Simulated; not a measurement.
# Interface layers in Ag/MgO/Ti, part 2 of 7

What does a monolayer at the interface do to tunnelling in Ag/MgO/Ti? The lower electrode is Ag fcc(111), the upper one Ti hcp(0001); the barrier is MgO rock salt(111) (O and Mg faces). In the first transport cell, after relaxation, the nearest pair of electrode and barrier is Ag–O at 2.09 Å, along the normal, at the lower face and Ti–Mg at 3.23 Å, at a slant, at the upper one. Added layers are forced onto the same net, whatever their own spacing. All share a net of side 2.97 Å, which strains the lower electrode by +1.2 %, the upper one by +1.4 % and the barrier by -1.2 %, against typed lattice constants near PBE's. The first steps treat the bulk electrodes alone.

PBE DFT, plane waves, PAW files (the session's first sound run).

So far: Starting point; The strained electrode, 3 atoms, electrode Ag fcc(111); Layer spacing of the electrode, 2 atoms, electrode Ti hcp(0001).

## (4) Relaxation, 14 atoms, spin none, start network

System of this step: Ag/MgO/Ti. The cell holds 14 atoms: 4 Ag, 3 O, 3 Mg and 4 Ti. Its edges and angles: a = 2.970 Å, b = 2.970 Å, c = 40.915 Å, α = 90.0°, β = 90.0°, γ = 120.0°. Vacuum lies along c.

The starting distances are typed guesses, too rough for a quantity that is exponential in distance. A short slab in vacuum serves: only the barrier and the layers next to it are taken over, and later cells can add or drop layers in the barrier's middle. The dipole correction removes the field that unlike faces would set up across the vacuum.

File input.yaml:

```yaml
crystal:
  lattice:
    - [2.97, 0.0, 0.0]
    - [-1.485, 2.5720954492, 0.0]
    - [0.0, 0.0, 40.9145452512]
  atoms:
    - { symbol: Ag, position: [0.0, 0.0, 0.1955294859] }
    - { symbol: Ag, position: [0.33333333, 0.66666667, 0.2535946494] }
    - { symbol: Ag, position: [0.66666667, 0.33333333, 0.3116598128] }
    - { symbol: Ag, position: [0.0, 0.0, 0.3697249763] }
    - { symbol: O, position: [0.0, 0.0, 0.4225179375] }
    - { symbol: Mg, position: [0.33333333, 0.66666667, 0.4527499648] }
    - { symbol: O, position: [0.66666667, 0.33333333, 0.4829819922] }
    - { symbol: Mg, position: [0.0, 0.0, 0.5132140196] }
    - { symbol: O, position: [0.33333333, 0.66666667, 0.5434460469] }
    - { symbol: Mg, position: [0.66666667, 0.33333333, 0.5736780743] }
    - { symbol: Ti, position: [0.0, 0.0, 0.6356223779] }
    - { symbol: Ti, position: [0.33333333, 0.66666667, 0.6919050899] }
    - { symbol: Ti, position: [0.0, 0.0, 0.748187802] }
    - { symbol: Ti, position: [0.33333333, 0.66666667, 0.8044705141] }
kpoints:
  mp_grid: { grid: [12, 12, 1] }
scf:
  occupations: { method: fermi_dirac, width: 0.1 }
  max_iter: 150
hamiltonian:
  xc: pbe
efield:
  axis: 3
  dipole_correction: true
relax:
  f_tol: 0.04
  max_steps: 60
output:
  forces: true
```

On the command line:

```console
dft run input.yaml --threads 4 --pin off --max-ram 12288MiB --backend cpu --events-out ev --progress --plain --runs-dir out
```

Numbers of over 12 decimals in the logs are rounded to 6 here.

The program printed:

```text
[...]
Crystal: 14 atoms, lattice volume = 312.551 Å³
Basis set: ecut = 420 eV, 5969 PW (Γ), exchange–correlation on 40×40×576 points (8 copies of the dense FFT grid, shifted against one another)
Bands: 104, of which v1, the nominal top of the filled ones, is band 86 counted from 1 (85 counted from 0)
Symmetry: 6 space group operations
[...]
k-points: 19 of 144 (time reversal used)
[...]
SCF iter   1: F=—  HF=-47838.455757 eV  |F-HF|=—  |Δ(HF+E_count)|=         —  Δρ=9.64e-3  dr2=6.84e0  ethr=1.77e-3  p=-0.001 e·Å  D=-7.10e-4 V/Å  ΔV_dip=0.03 eV  dr2_dipole=6.47e0  V_vac-E_F(+/−)=4.16/4.11 eV  ⟨swp⟩=6.6  Hψ=7337  notcnv=0  defer=4
efield: sawtooth ramp at fractional position 0.9500 (placed from the atoms, in the widest stretch of the axis that holds none; the zero of the levels goes with the place), width 0.1000; the density the first Hamiltonian is built on has a dipole p = -0.001 e·Å; the dipole correction subtracts the counter field D = -7.10e-4 V/Å, which shifts the + side's vacuum level by +0.03 eV against the − side's; the planar-averaged density in the ramp window peaks in size at 1.8e-4 e/Å³
[...]
SCF iter   2: F=—  HF=-47838.404371 eV  |F-HF|=—  |Δ(HF+E_count)|=   5.14e-2  Δρ=5.14e-3  dr2=4.62e-1  ethr=1.77e-3  p=-0.000 e·Å  D=-2.16e-4 V/Å  ΔV_dip=0.01 eV  dr2_dipole=8.86e-2  V_vac-E_F(+/−)=4.34/4.33 eV  ⟨swp⟩=2.0  Hψ=2466  notcnv=0  defer=13
[...]
SCF iter   6: F=-47838.393782 eV  HF=-47838.393788 eV  |F-HF|=5.77e-6  |Δ(HF+E_count)|=   5.55e-6  Δρ=5.87e-5  dr2=1.56e-5  ethr=2.33e-8  p=-0.001 e·Å  D=-6.76e-4 V/Å  ΔV_dip=0.03 eV  dr2_dipole=2.25e-6  V_vac-E_F(+/−)=4.38/4.35 eV  ⟨swp⟩=3.6  Hψ=8036  notcnv=0
WARN: efield: at this solve's end the planar-averaged density reaches 1.91e-5 e/Å³ inside the ramp window [0.9256, 0.0744] (bound 1e-5 e/Å³); the window's nearer edge stands 4.95 Å from this solve's nearest atom along the axis. Its work functions, free energy, forces, stress, dipole, levels and responses can be off, and this figure does not tell by how much. A short vacuum, a low `basis.ecutwfc` or `basis.ecutrho_ratio` and negative occupations (`scf.occupations.method`) can put density there. See the manual's quickstart, § The vacuum guard
SCF 1 converged in 6 iterations: F = -47838.393782 eV  dr2 = 1.56e-5
[...]
relax step   1: F+E_penalty+E_count = -47838.39378242 eV  Δ(F+E_penalty+E_count) = +0.000e0 eV  max|allowed force component| = 2.053e0 eV/Å  Δτ_max = 0.0000 Å  (6 SCF iters, dr2 threshold 4.00e-5 eV, accepted)
[...]
SCF iter   1: F=—  HF=-47838.926731 eV  |F-HF|=—  |Δ(HF+E_count)|=         —  Δρ=1.77e-2  dr2=1.03e1  ethr=3.10e-3  p=-0.001 e·Å  D=-6.77e-4 V/Å  ΔV_dip=0.03 eV  dr2_dipole=6.05e-1  V_vac-E_F(+/−)=4.45/4.42 eV  ⟨swp⟩=4.7  Hψ=5008  notcnv=0  defer=9
efield: sawtooth ramp at fractional position 0.9500 (handed on by an earlier solve), width 0.1000; the density the first Hamiltonian is built on has a dipole p = -0.001 e·Å; the dipole correction subtracts the counter field D = -6.77e-4 V/Å, which shifts the + side's vacuum level by +0.03 eV against the − side's; the planar-averaged density in the ramp window peaks in size at 1.6e-5 e/Å³
[...]
SCF iter   2: F=—  HF=-47838.842555 eV  |F-HF|=—  |Δ(HF+E_count)|=   8.42e-2  Δρ=2.83e-2  dr2=3.25e1  ethr=3.10e-3  p=0.008 e·Å  D=4.47e-3 V/Å  ΔV_dip=-0.18 eV  dr2_dipole=1.38e1  V_vac-E_F(+/−)=4.11/4.29 eV  ⟨swp⟩=2.0  Hψ=2869  notcnv=0  defer=26  recentre
[...]
SCF iter   8: F=-47838.620035 eV  HF=-47838.620037 eV  |F-HF|=2.39e-6  |Δ(HF+E_count)|=   8.91e-6  Δρ=3.17e-5  dr2=7.19e-6  ethr=5.81e-8  p=0.002 e·Å  D=9.92e-4 V/Å  ΔV_dip=-0.04 eV  dr2_dipole=2.04e-7  V_vac-E_F(+/−)=4.31/4.35 eV  ⟨swp⟩=2.9  Hψ=6418  notcnv=0
[...]
SCF 2 converged in 8 iterations: F = -47838.620035 eV  dr2 = 7.19e-6
relax step   2: F+E_penalty+E_count = -47838.62003453 eV  Δ(F+E_penalty+E_count) = -2.263e-1 eV  max|allowed force component| = 1.587e0 eV/Å  Δτ_max = 0.1919 Å  (8 SCF iters, dr2 threshold 1.00e-4 eV, accepted)
SCF iter   1: F=—  HF=-47839.172170 eV  |F-HF|=—  |Δ(HF+E_count)|=         —  Δρ=1.98e-2  dr2=1.95e1  ethr=3.10e-3  p=0.002 e·Å  D=9.92e-4 V/Å  ΔV_dip=-0.04 eV  dr2_dipole=6.68e0  V_vac-E_F(+/−)=4.31/4.35 eV  ⟨swp⟩=4.2  Hψ=4451  notcnv=0  defer=9
[...]
SCF iter   9: F=-47838.843114 eV  HF=-47838.843131 eV  |F-HF|=1.76e-5  |Δ(HF+E_count)|=   1.26e-5  Δρ=2.86e-5  dr2=1.54e-5  ethr=5.81e-8  p=0.003 e·Å  D=1.91e-3 V/Å  ΔV_dip=-0.08 eV  dr2_dipole=3.68e-6  V_vac-E_F(+/−)=4.28/4.36 eV  ⟨swp⟩=2.3  Hψ=6385  notcnv=0
[...]
SCF 3 converged in 9 iterations: F = -47838.843114 eV  dr2 = 1.54e-5
relax step   3: F+E_penalty+E_count = -47838.84311362 eV  Δ(F+E_penalty+E_count) = -2.231e-1 eV  max|allowed force component| = 9.124e-1 eV/Å  Δτ_max = 0.1911 Å  (9 SCF iters, dr2 threshold 1.00e-4 eV, accepted)
[...]
relax step   4: F+E_penalty+E_count = -47838.95910965 eV  Δ(F+E_penalty+E_count) = -1.160e-1 eV  max|allowed force component| = 5.107e-1 eV/Å  Δτ_max = 0.1008 Å  (6 SCF iters, dr2 threshold 1.00e-4 eV, accepted)
[...]
relax step   5: F+E_penalty+E_count = -47838.97041083 eV  Δ(F+E_penalty+E_count) = -1.130e-2 eV  max|allowed force component| = 1.361e-1 eV/Å  Δτ_max = 0.0353 Å  (6 SCF iters, dr2 threshold 8.17e-5 eV, accepted)
SCF iter   1: F=—  HF=-47838.972648 eV  |F-HF|=—  |Δ(HF+E_count)|=         —  Δρ=1.27e-3  dr2=1.09e-1  ethr=2.92e-4  p=0.001 e·Å  D=6.00e-4 V/Å  ΔV_dip=-0.02 eV  dr2_dipole=5.01e-2  V_vac-E_F(+/−)=4.33/4.35 eV  ⟨swp⟩=2.0  Hψ=2622  notcnv=0  defer=25
[...]
SCF iter   7: F=-47838.971423 eV  HF=-47838.971423 eV  |F-HF|=1.97e-8  |Δ(HF+E_count)|=   4.80e-7  Δρ=2.97e-6  dr2=2.97e-8  ethr=5.81e-11  p=0.001 e·Å  D=4.82e-4 V/Å  ΔV_dip=-0.02 eV  dr2_dipole=2.78e-10  V_vac-E_F(+/−)=4.34/4.36 eV  ⟨swp⟩=5.0  Hψ=7027  notcnv=0
[...]
SCF 6 converged in 7 iterations: F = -47838.971423 eV  dr2 = 2.97e-8
relax step   6: F+E_penalty+E_count = -47838.97142327 eV  Δ(F+E_penalty+E_count) = -1.012e-3 eV  max|allowed force component| = 3.135e-2 eV/Å  Δτ_max = 0.0065 Å  (7 SCF iters, accepted)
SCF converged after 7 iterations
Free energy (F): -47838.971423 eV
[...]
Internal energy: -47838.714595 eV  (E = F + TS)
E sigma→0 (E₀):  -47838.843009 eV
Entropy (-TS):   -0.256829 eV (-18.345 meV/atom)
Fermi energy:    6.827064 eV
Dipole field:    D = 0.000500 V/Å  (p = 0.000863 e·Å, saw-weighted, corrected)
Work function:   Φ+ = 4.3350 eV   Φ− = 4.3557 eV
Levels:          The Fermi level and band energies are counted from a zero that moves with the ramp; work functions are not
Vacuum region:   at the solve's end the planar-averaged density reaches 2.15e-5 e/Å³ inside the ramp window [0.9256, 0.0744] (bound 1e-5 e/Å³); by the running means of the window's planes the mean density over a ramp is at most 1.67e-5 e/Å³, which is held to the bound (the quickstart, § The vacuum guard, A window that rings)
[...]
--- Forces (eV/Å), atoms counted from 1 ---
  atom   1  Ag     0.00000000    -0.00000000    -0.00040889
  atom   2  Ag     0.00000000     0.00000000    -0.00061472
  atom   3  Ag     0.00000000    -0.00000000    -0.00029934
  atom   4  Ag    -0.00000000     0.00000000    -0.00388500
  atom   5  O      0.00000000     0.00000000     0.02871316
  atom   6  Mg     0.00000000    -0.00000000    -0.02541013
  atom   7  O      0.00000000     0.00000000     0.01295578
  atom   8  Mg     0.00000000    -0.00000000    -0.00371117
  atom   9  O     -0.00000000    -0.00000000    -0.03134840
  atom  10  Mg     0.00000000    -0.00000000     0.01866219
  atom  11  Ti     0.00000000     0.00000000     0.00270170
  atom  12  Ti     0.00000000    -0.00000000     0.00152212
  atom  13  Ti     0.00000000     0.00000000     0.00065878
  atom  14  Ti     0.00000000    -0.00000000     0.00052161
  max |Σ_I F_I| component: 5.77e-5 eV/Å
--- Relaxed structure (6 steps of the walk, 6 accepted, 0 SCFs on fresh bases) ---
  F+E_penalty+E_count = -47838.97142327 eV   max|allowed force component| = 3.135e-2 eV/Å
  atoms:
    - { symbol: Ag, position: [1.878534357052776e-17, -2.0958292240856668e-17, 0.201267] }
    - { symbol: Ag, position: [0.333333, 0.666667, 0.258419] }
    - { symbol: Ag, position: [0.666667, 0.333333, 0.315938] }
    - { symbol: Ag, position: [1.7357909629330272e-17, -2.095829224085819e-17, 0.372662] }
    - { symbol: O, position: [1.6463852265719722e-17, -2.0958292240858137e-17, 0.423702] }
    - { symbol: Mg, position: [0.333333, 0.666667, 0.446432] }
    - { symbol: O, position: [0.666667, 0.333333, 0.482679] }
    - { symbol: Mg, position: [1.3037413624971616e-17, -2.0958292240858316e-17, 0.507677] }
    - { symbol: O, position: [0.333333, 0.666667, 0.543639] }
    - { symbol: Mg, position: [0.666667, 0.333333, 0.569313] }
    - { symbol: Ti, position: [1.623119025060233e-17, -2.0958292240856652e-17, 0.636350] }
    - { symbol: Ti, position: [0.333333, 0.666667, 0.690423] }
    - { symbol: Ti, position: [1.6347069639493608e-17, -2.0958292240856498e-17, 0.749143] }
    - { symbol: Ti, position: [0.333333, 0.666667, 0.801639] }
```

Elapsed: 82 s, on 4 threads of Arm Neoverse V1, shared host; peak memory 1.2 GiB.

This run has no spin polarisation, although Ti can carry a moment.

The steps of the relaxation:

```
step  energy less that of the first step (eV)  largest force component (eV/Å)
   1                                   0.0000                          2.0533
   2                                  -0.2263                          1.5873
   3                                  -0.4493                          0.9124
   4                                  -0.5653                          0.5107
   5                                  -0.5766                          0.1361
   6                                  -0.5776                          0.0314
```

The run keeps the 6 symmetry operations that it works with, so distortions that break them were not tested.

The atoms that moved most (Å):

```
atom     dx     dy      dz  length
 Mg6  0.000  0.000  -0.258   0.258
 Ag1  0.000  0.000   0.235   0.235
 Mg8  0.000  0.000  -0.227   0.227
 Ag2  0.000  0.000   0.197   0.197
Mg10  0.000  0.000  -0.179   0.179
 Ag3  0.000  0.000   0.175   0.175
 Ag4  0.000  0.000   0.120   0.120
Ti14  0.000  0.000  -0.116   0.116
```

Numbers from this step:

```yaml
free_energy: -47838.9714 eV
fermi_energy: 6.827 eV
```

The largest force component on a free atom ends at 0.031 eV/Å. At one or more of this run's solves the program warned of density in the dipole ramp over its bound, where dipole, forces and levels can be off.

[end of part 2 of 7]

[Logs are printed without paths, hosts, clocks, repeated set-up lines and the standing remarks that a program may print on its own settings, such as how far it seeks lower states.]

[Hosts, paths, dates, database ids (printed as entryN), source tags and the programs' standing remarks are cut or masked in the printed files.]
